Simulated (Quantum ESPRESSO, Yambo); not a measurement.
# Quasiparticle gap of NiSeS (1T monolayer (Janus)) in Yambo, part 3 of 3

Aim: the G0W0 gap of NiSeS (1T monolayer (Janus)) on PBE with spin-orbit coupling, step by step.

Quantum ESPRESSO 7.5 and Yambo 5.3.0; PBE and many-body steps on it, plane waves. Known limits of the many-body steps: not at the basis limit; d states lean on the start.

So far. Step 3 (Bands along the symmetry lines): The gap is 0.249 eV, as in the run before at this level. Step 4 (Empty states on the mesh, 6×6×1 mesh, 214 bands): On this mesh the gap is 0.318 eV. The earlier step found 0.249 eV, so this mesh misses an edge.

**6. Screening and self-energy, 6×6×1 mesh, 214 bands, screening to 108.8 eV**

G0W0 replaces the xc potential by the self-energy, built once from these orbitals. Only a window of levels is corrected, while the sums run over the empty bands that the input names.

This step: G0W0 on PBE with spin-orbit coupling, plane waves, norm-conserving pseudopotentials.

File gw3.in:

```
HF_and_locXC
gw0
dyson
ppa
em1d
rim_cut
rim_w
RandQpts= 3000000
RandGvec= 100 RL
CUTGeo= "slab z"
RandGvecW= 9 RL
EXXRLvcs= 104 Ry
VXCRLvcs= 416 Ry
Chimod= "HARTREE"
% BndsRnXp
 1 | 214 |
%
NGsBlkXp= 8 Ry
% LongDrXp
 1 | 1 | 0 |
%
% GbndRnge
 1 | 214 |
%
DysSolver= "n"
ExtendOut
PPAPntXp= 27.21138 eV
% QPkrange
 1 | 1 | 45 | 52 |
 7 | 7 | 45 | 52 |
 2 | 2 | 45 | 52 |
%
```

Command:

```bash
> OMP_NUM_THREADS=1 mpirun -n 4 yambo -F gw3.in -J gw3 -C gw3 > gw3.log
```

The program printed:

```text
 Yambo, version 5.3.0

 [02] CORE Variables Setup
 =========================

  [... cell, symmetries and grids as in the set-up ...]

  [02.05] Energies & Occupations
  ==============================

  [X] === General ===
  [X] Electronic Temperature                        :  0.000000  0.000000 [eV K]
  [X] Bosonic    Temperature                        :  0.000000  0.000000 [eV K]
  [X] Finite Temperature mode                       : no
  [X] El. density                                   :  0.31154E+24 [cm-3]
  [X] Fermi Level                                   :  0.213549 [eV]

  [X] === Gaps and Widths ===
  [X] Conduction Band Min                           :  0.317850 [eV]
  [X] Valence Band Max                              :  0.000000 [eV]
  [X] Filled Bands                                  :   48
  [X] Empty Bands                                   :   49  214
  [X] Direct Gap                                    :  0.863141 [eV]
  [X] Direct Gap localized at k                     :  2
  [X] Indirect Gap                                  :  0.317850 [eV]
  [X] Indirect Gap between kpts                     :   1   7
  [X] Last valence band width                       :  1.779040 [eV]
  [X] 1st conduction band width                     :  1.251145 [eV]

 [03] Transferred momenta grid and indexing
 ==========================================

 IBZ Q-points                                      :   7
 BZ  Q-points                                      :   36

 K/Q-points units:
 rlu = crystal or reduced units; cc = cartesian coordinates; iku = interal k-units

 Q [1]          [rlu]:  0.000000  0.000000  0.000000
 Q [2]          [rlu]:  0.42266E-17  0.16667       0.0000
 Q [3]          [rlu]:  0.84532E-17  0.33333       0.0000
 Q [4]          [rlu]: -0.12680E-16 -0.50000       0.0000
 Q [5]          [rlu]:  0.166667  0.166667  0.000000
 Q [6]          [rlu]:  0.166667  0.333333  0.000000
 Q [7]          [rlu]:  0.333333  0.333333  0.000000

 [04] Coloumb potential Random Integration (RIM)
 ===============================================

 Performing RIM of v_slab

  [04.01] RIM initialization
  ==========================

  * Diagonal components only detected *

  8 x (sBL volume)        :  0.053016 [a.u.]
  sBZ random points       :  3000000
  Points outside the sBZ  :  24000829
  RL volume               :  0.238571 [a.u.]
  Integrated volume       :  0.238563 [a.u.]

  [04.02] RIM integrals
  =====================

  Gamma point sphere radius             :  0.043627 [a.u.]
  Points outside the sphere             :  2398884
  [Int_sBZ(q=0) 1/q^2]*(Vol_sBZ)^(-1/3) =:  7.556276
                                 should be <:  7.795600

  Summary of Coulomb integrals for non-metallic bands |Q|[au] RIM/Bare

  Q [1] 0.100000E-4 0.969300 * Q [2] 0.185801 1.030234
  Q [5] 0.321816 1.033311 * Q [3] 0.371601 1.028465
  Q [6] 0.491583 1.018922 * Q [4] 0.557402 1.015288
  Q [7] 0.643633 1.011526
  Non-periodic chartesian directions : none
  Optical renormalization            :  28.34589 [au]
  Polarizability dimension           : length

 [05] Coloumb potential CutOffslab
 =================================

 Cut directionsZ
 Slab Cutoff:Z
 Symmetry test passed : yes

 [06] Dipoles
 ============

  [06.01] Setup: observables and procedures
  =========================================

  [WARNING] [x,Vnl] slows the Dipoles computation. To neglect it rename the ns.kb_pp file

 [07] Dynamic Dielectric Matrix (PPA)
 ====================================

 [WR./gw3//ndb.pp]---------------------------------------------------------------
  Brillouin Zone Q/K grids (IBZ/BZ)                :    7   36    7   36
  RL vectors                                       :  22309 [WF]
  Coulomb cutoff potential                         : slab z
  Electronic Temperature                           :  0.000000 [K]
  Bosonic    Temperature                           :  0.000000 [K]
  PPA    diel. fun.  energies                      : Perdew, Burke & Ernzerhof(X)+Perdew, Burke & Ernzerhof(C)
  wavefunctions                                    : Perdew, Burke & Ernzerhof(X)+Perdew, Burke & Ernzerhof(C)
  Global Gauge                                     : length
  X matrix size                                    :   379
  X band range                                     :    1  214
  X e/h energy range                               : -1.000000 -1.000000 [eV]
  X Time ordering                                  : R
  X Hxc Kernel                                     : HARTREE
  X Drude frequency                                :  0.000000  0.000000
  X poles                                          :  100.0000 [o/o]
  RL vectors in the sum                            :  22309
  [r,Vnl] included                                 : yes
  Field direction                                  :  0.707107E-5  0.707107E-5   0.00000
  BZ energy Double Grid                            : no
  BZ energy DbGd points                            : 0
  BZ Q point size factor                           : -1.000000
  X Optical Averaged directions                    : none

 [08] Local Exchange-Correlation + Non-Local Fock
 ================================================

 [VXC] Plane waves :  148937
 [EXS] Plane waves :  18633

 QP @ state[ 1 ] K range:  1  2
 QP @ state[ 1 ] b range:   45   52
 QP @ state[ 2 ] K range:   7   7
 QP @ state[ 2 ] b range:   45   52

 [xc] Functional : Perdew, Burke & Ernzerhof(X)+Perdew, Burke & Ernzerhof(C)
 [xc] LIBXC used to calculate xc functional
  PP Number of Atomic Species                      :  3
  NLCC RL compoments                               :  148937
  PP Number of Atomic Species                      :  3
  NLCC RL compoments                               :  148937

 [xc] E_xc :  -43.64372 [Ha]
      E_xc :  -87.28743 [Ry]

  Local XC kind (lXC) : Perdew, Burke & Ernzerhof(X)+Perdew, Burke & Ernzerhof(C)
  Non-Local XC kind (nlXC) : Hartree-Fock

  Corrections @ K [1] :  [eV]
 <45|nlXC|45> = -16.20616 -0.81436E-17 <45|lXC|45> = -14.71599  0.38353E-16
 <46|nlXC|46> = -16.20616 -0.22106E-17 <46|lXC|46> = -14.71599 -0.17702E-16
 <47|nlXC|47> = -16.26689  0.11923E-17 <47|lXC|47> = -14.89776 -0.43159E-17
 <48|nlXC|48> = -16.26689 -0.33709E-17 <48|lXC|48> = -14.89776 -0.22663E-16
 <49|nlXC|49> = -18.91319  0.82940E-18 <49|lXC|49> = -21.77786  0.20099E-16
 <50|nlXC|50> = -18.91320  0.91317E-18 <50|lXC|50> = -21.77786 -0.69608E-17
 <51|nlXC|51> = -18.22447 -0.51294E-18 <51|lXC|51> = -21.28954  0.24355E-16
 <52|nlXC|52> = -18.22447 -0.17571E-17 <52|lXC|52> = -21.28955 -0.44600E-17

  Corrections @ K [2] :  [eV]
 <45|nlXC|45> = -18.85078  0.76642E-17 <45|lXC|45> = -16.36416 -0.18882E-15
 <46|nlXC|46> = -20.47200  0.16980E-17 <46|lXC|46> = -17.86221  0.94408E-16
[...]
Corrections @ K [7] :  [eV]
[...]
<48|nlXC|48> = -33.98580 -0.16196E-16 <48|lXC|48> = -27.26559  0.47204E-16
 <49|nlXC|49> = -17.12599  0.18278E-17 <49|lXC|49> = -20.13374  0.94408E-16
 <50|nlXC|50> = -16.73043 -0.17654E-18 <50|lXC|50> = -19.79152  0.23602E-15
 <51|nlXC|51> = -17.09175  0.53896E-18 <51|lXC|51> = -20.36324  0.47204E-16
 <52|nlXC|52> = -17.15743 -0.12552E-18 <52|lXC|52> = -20.47063  0.94408E-16

  [08.01] Hartree-Fock occupations report
  =======================================

  [Hartree-Fock] === General ===
  [Hartree-Fock] Electronic Temperature             :  0.000000  0.000000 [eV K]
  [Hartree-Fock] Bosonic    Temperature             :  0.000000  0.000000 [eV K]
  [Hartree-Fock] Finite Temperature mode            : no
  [Hartree-Fock] El. density                        :  0.31154E+24 [cm-3]
  [Hartree-Fock] Fermi Level                        :  0.213549 [eV]

  [Hartree-Fock] === Gaps and Widths ===
  [Hartree-Fock] Conduction Band Min                :  0.511312 [eV]
  [Hartree-Fock] Valence Band Max                   : -0.457561 [eV]
  [Hartree-Fock] Filled Bands                       :   48
  [Hartree-Fock] Empty Bands                        :   49  214
  [Hartree-Fock] Direct Gap                         :  1.001853 [eV]
  [Hartree-Fock] Direct Gap localized at k          :   5
  [Hartree-Fock] Indirect Gap                       :  0.968873 [eV]
  [Hartree-Fock] Indirect Gap between kpts          :   5   6
  [Hartree-Fock] Last valence band width            :  7.714761 [eV]
  [Hartree-Fock] 1st conduction band width          :  3.922350 [eV]

 [09] Dyson equation: Newton solver
 ==================================

  [09.01] RIM-W interpolation
  ===========================

  [WARNING] RIM-W works only for 2D semiconductors with slab cutoff
  Found compatible q grid: 2D
  q_min[ 1 ]:  0.16667      0.84593E-11   0.0000     [rlu]
   0.166667  0.083333  0.000000 [iku]
  q_min[ 2 ]:  0.42266E-17  0.16667       0.0000     [rlu]
  -0.55881E-11  0.16667       0.0000     [iku]
  G-vectors :   9
  G-vectors loaded:   63
  Number of interpolated frequencies:  2

  Evaluating coefficients q = 0
  Evaluating coefficients q = 0

  [09.02] RIM-W integrals
  =======================

  8 x (sBL volume)        :  0.053016 [a.u.]
  sBZ random points       :  3000000
  Points outside the sBZ  :  24000829
  RL volume               :  0.238571 [a.u.]
  Integrated volume       :  0.238563 [a.u.]

  [09.03] RIM integrals
  =====================

  Comparison between head Wc = W - v averages: < Wc > [au] RIM-W/RIM

   < -Wc [Q = 1] > 0.517016E-1 0.159601E-3 * < -Wc [Q = 2] > 0.005927 0.005732
   < -Wc [Q = 3] > 0.001032 0.001009 * < -Wc [Q = 4] > 0.342652E-3 0.339020E-3
   < -Wc [Q = 5] > 0.001524 0.001484 * < -Wc [Q = 6] > 0.485623E-3 0.479723E-3
   < -Wc [Q = 7] > 0.221984E-3 0.219506E-3

  Comparison between head Wc = W - v averages: < Wc > [au] RIM-W/RIM

   < -Wc [G = 1,G`=0] > 0.517016E-1 0.159601E-3 * < -Wc [G = 2,G`=0] >-0.002558 0.000000
   < -Wc [G = 3,G`=0] >-0.002558 0.000000 * < -Wc [G = 4,G`=0] > 0.405843E-4  0.00000
   < -Wc [G = 5,G`=0] > 0.405516E-4  0.00000 * < -Wc [G = 6,G`=0] > 0.146039E-3  0.00000
   < -Wc [G = 7,G`=0] > 0.146062E-3  0.00000 * < -Wc [G = 8,G`=0] >-0.348940E-4  0.00000
   < -Wc [G = 9,G`=0] >-0.348928E-4  0.00000

 [10] G0W0 (W PPA)
 =================

 [  GW  ] Bands range     :    1  214
 [GW/PPA] G damping       :  0.100000 [eV]

 QP @ state[ 1 ] K range:  1  2
 QP @ state[ 1 ] b range:   45   52
 QP @ state[ 2 ] K range:   7   7
 QP @ state[ 2 ] b range:   45   52

  Sc/G bands                                       :    1  214
  Sc/G damping                                     :  0.100000 ev
  Sc bands terminator                              : no
  Sx RL components                                 :  18633

  QP @ state[ 1 ] K range                          :  1  2
  QP @ state[ 1 ] b range                          :   45   52
  QP @ state[ 2 ] K range                          :   7   7
  QP @ state[ 2 ] b range                          :   45   52
  GF energies kind                                 : Perdew, Burke & Ernzerhof(X)+Perdew, Burke & Ernzerhof(C)
  GF WF`s kind                                     : Perdew, Burke & Ernzerhof(X)+Perdew, Burke & Ernzerhof(C)
  Xs energies kind                                 : Perdew, Burke & Ernzerhof(X)+Perdew, Burke & Ernzerhof(C)
  Xs WF`s kind                                     : Perdew, Burke & Ernzerhof(X)+Perdew, Burke & Ernzerhof(C)

 [14] Game Over & Game summary
```

Numbers from this step:

- G0W0 gap on the points computed: 1.006 eV
- starting gap on the mesh: 0.3178 eV
- k of the valence top: 0, 0, 0
- k of the conduction bottom: 0.3333, 0.3333, 0
- least direct G0W0 gap on the computed points: 1.577 eV
- Z at the valence top: 0.6535
- Z at the conduction bottom: 0.6243

The gap on the mesh goes from 0.32 eV to 1.01 eV, a correction of +0.69 eV. The start differs from the 0.25 eV found before because the two sample other k points.

Limits: finite bands, cutoff and mesh; d states lean on the start. v1 is the top filled band, c1 the lowest empty one. Levels before and after the correction, in eV, zero at the valence-band top of each column:

```csv
,conduction bottom,valence top
Kohn-Sham,0.32,0.00
G0W0,1.01,0.00
```

```csv
,level,energy (eV)
Kohn-Sham,Γ v3,-0.177
Kohn-Sham,Γ v2-v1,0.000
Kohn-Sham,Γ c1-c2,1.569
Kohn-Sham,Γ c3,1.687
Kohn-Sham,(0.333 0.333 0) v3,-1.636
Kohn-Sham,(0.333 0.333 0) v2,-1.504
Kohn-Sham,(0.333 0.333 0) v1,-1.452
Kohn-Sham,(0.333 0.333 0) c1,0.318
Kohn-Sham,(0.333 0.333 0) c2,0.387
Kohn-Sham,(0.333 0.333 0) c3,0.803
G0W0,Γ v3,-0.181
G0W0,Γ v2-v1,0.000
G0W0,Γ c1-c2,2.341
G0W0,Γ c3,2.442
G0W0,(0.333 0.333 0) v3,-1.236
G0W0,(0.333 0.333 0) v2,-1.144
G0W0,(0.333 0.333 0) v1,-1.072
G0W0,(0.333 0.333 0) c1,1.006
G0W0,(0.333 0.333 0) c2,1.059
G0W0,(0.333 0.333 0) c3,1.509
```

**7. Where the time went**

Times are wall times on the hardware named with each run, good to a factor of about two.

```csv
step,time,memory (GiB)
ground state,5.3 min,2.2
bands along the symmetry lines,1.8 min,1.3
empty states on the mesh,4 min,3.1
```

**8. Results**

```json
{"PBE gap": "0.25 eV, indirect", "G0W0 gap on the mesh": "1.01 eV", "G0W0 gap over the zone (rigid shift)": "0.94 eV", "GW settings": "6×6×1 mesh, 214 bands, screening to 108.8 eV, Godby-Needs plasmon pole", "known limits": "not at the basis limit; d states lean on the start"}
```

**Reading.** G0W0 moves the gap on the mesh from 0.32 eV to 1.01 eV (+0.69 eV), with Z of 0.65 and 0.62 at the edges. The mesh misses the band edges by 0.07 eV in all; a rigid shift gives 0.94 eV for the zone. Only 3 of the mesh's irreducible points were corrected, so a valley elsewhere could overtake. The dearest step here is «screening and self-energy». Bands and cutoff are finite, so the gap is not at the basis limit. The miss can reach some tenths of an eV and take either sign; the mesh is an error of its own. In the G0W0 run levels were corrected at 3 k points alone, so a gap called «on the mesh» is the least over those, and an edge elsewhere would be missed. A denser mesh or path gives a starting gap of 0.25 eV: the GW mesh misses a band edge, so its gaps are not the fundamental one. With d states at the gap, one-shot GW leans hard on its start.

[Paths, hosts, dates, memory and timing lines, banners, echoed tables and standing remarks are left out of the program output.]

[Logs are printed without paths, hosts, clocks, repeated set-up lines and the standing remarks that a program may print on its own settings, such as how far it seeks lower states.]

[Runs of the session that timed out or met a known fault of the program may be left out.]

[Hosts, paths, dates, database ids (printed as entryN), source tags and the programs' standing remarks are cut or masked in the printed files.]
